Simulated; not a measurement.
Computed results, one entry a study.

### Generalised stacking fault on (110) of a KCl-RbCl solid solution (80 atoms) in motion

The cell holds 80 atoms: 13 Rb, 40 Cl and 27 K. Cell: a = 7.339 Å, b = 10.379 Å, c = 26.163 Å, α = 90.0°, β = 84.6°, γ = 90.0°. It derives from KCl and RbCl. CsCl-type KCl (a = 3.6697 A), cell with z along [110], 2 x 2 x 5 periods; the third cell vector is tilted by 0.667 of [001] and lengthened by 0.1 A, so the cell holds one fault; displaced by a Gaussian of 0.01 A; 13 of 40 K sites given to Rb at random (lattice constant by Vegard's rule between KCl and RbCl). The structure's axis is c.

| Quantity | Value |
| --- | --- |
| method | Kohn-Sham DFT, revPBE, PAW (set soft_2), plane waves |
| program | unnamed code |
| settings of one run | cutoff 420 eV, 2×1×1 k-mesh, Fermi-Dirac occupations, smearing width 0.05 eV |
| cost | 3 runs, 5.7 min in all on 8 threads of Arm Neoverse V2, shared host (the runs of this entry) |
| notes | The run spans 0.10 ps, too short for its means to be equilibrium values. The pressure of 8.5 GPa is that of one thermal frame at a volume set beforehand, without the kinetic term. The host structure and its lattice constant were typed by rule, without a check against the phase diagram. |
| mean temperature, second half | 550.4 K |
| temperature swing, second half | 45.03 K |
| mean pressure, second half | 9.189 GPa |
| free energy per atom | -1594.5290 eV/atom |
| density | 3 g/cm³ |
| pressure | 8.461 GPa |
| r.m.s. force component | 0.4429 eV/Å |
| spacing of highest filled and lowest empty level | 5.366 eV |
| wall time of the 2 DFT runs | 5.7 min |

Over the second half of 96 fs the temperature averages 550 K, rising from about 512 to 616 K (means over the first and last quarter of that half). The mean temperature of 550 K lies well off the 900 K of the input, so the thermostat hasn't yet brought the run to equilibrium.

[Hosts, paths, dates, database ids (printed as entryN), source tags and the programs' standing remarks are cut or masked in the printed files.]
